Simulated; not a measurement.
## Sc2CCl2 MXene monolayer: dipole of the cell against applied field, fitted and tested on a withheld row

System: Sc2CCl2 MXene monolayer, 2 Cl, 2 Sc and 1 C in the cell. Cell as run: a = 3.269, b = 3.269, c = 23.741 Å, angles 90.0, 90.0, 120.0°, 5 atoms. From the study “Sc2CCl2 MXene monolayer in a perpendicular field”.

Method: plane-wave DFT, RPBE-D3(BJ), built-in PAW; response to a field along the normal, atoms held. Semilocal functionals give gaps that are too small, and excitons are not included. RPBE with D3(BJ) overbinds, and the relaxed cell is some per cent too small.

The table, with one value held back:

| applied field (V/Å) | dipole of the cell (e·Å) |
| --- | --- |
| -0.05 | -0.0176 |
| 0 | 0.0000 |
| 0.05 | 0.0176 |
| 0.1 | ? |
| 0.2 | 0.0705 |
| 0.3 | 0.1058 |

**Question.** What dipole of the cell should the row at applied field = 0.1 V/Å hold? Fit a suitable law to the other rows.

**Law.** In a weak field the induced dipole is proportional to the field, so the points should lie on a straight line whose intercept is the permanent dipole. In symbols, p = c0 + c1 F, with dipole of the cell in e·Å.

**Fit.** Least squares on 5 rows: the means are 0.1 for F and 0.03526 for the value; the sums about the means are Sxx = 0.085 and Sxy = 0.02997. So c1 = Sxy/Sxx = 0.352588 and c0 = 0.03526 − c1 × 0.1 = 1.1765e-6.

| applied field (V/Å) | computed | fit | computed − fit |
| --- | --- | --- | --- |
| -0.05 | -0.0176 | -0.01763 | 0.00003 |
| 0 | 0.0000 | 0.00000 | 0.00000 |
| 0.05 | 0.0176 | 0.01763 | -0.00003 |
| 0.2 | 0.0705 | 0.07052 | -0.00002 |
| 0.3 | 0.1058 | 0.10578 | 0.00002 |

The slope, 0.353 e Å²/V, is the response of the cell; times 14.40 eV Å it is a polarisability volume α of 5.08 Å³. Over the cell's area of 9.257 Å², 4πα/A = 6.89 Å, which in a slab model is d (1 − 1/ε).

**Prediction.** At applied field = 0.1 V/Å the law predicts 0.03526 e·Å. The computed value is 0.0352 e·Å, within one unit of its last digit of the prediction. The row lies between fitted rows, so this is an interpolation. The miss is of the size of the rounding of the printed values.

Wall times in the study that this comes from, which may hold more runs than are used here (RPBE-D3(BJ), Sc2CCl2, 5 atoms, k-mesh 18×18×1, cutoff 420 eV), all on 2 threads of Arm Neoverse N1, shared host:

| run | runs | wall time |
| --- | --- | --- |
| SCF, bands and DOS | 2 | 68 to 80 s each |
| SCF and bands | 4 | 47 to 51 s each |

[Hosts, paths, dates, database ids (printed as entryN), source tags and the programs' standing remarks are cut or masked in the printed files.]

[Maps of the electrostatic potential energy from the program leave out the sawtooth potential of an applied field or a dipole correction, so their vacuum need not be flat; planar profiles and work functions include it.]
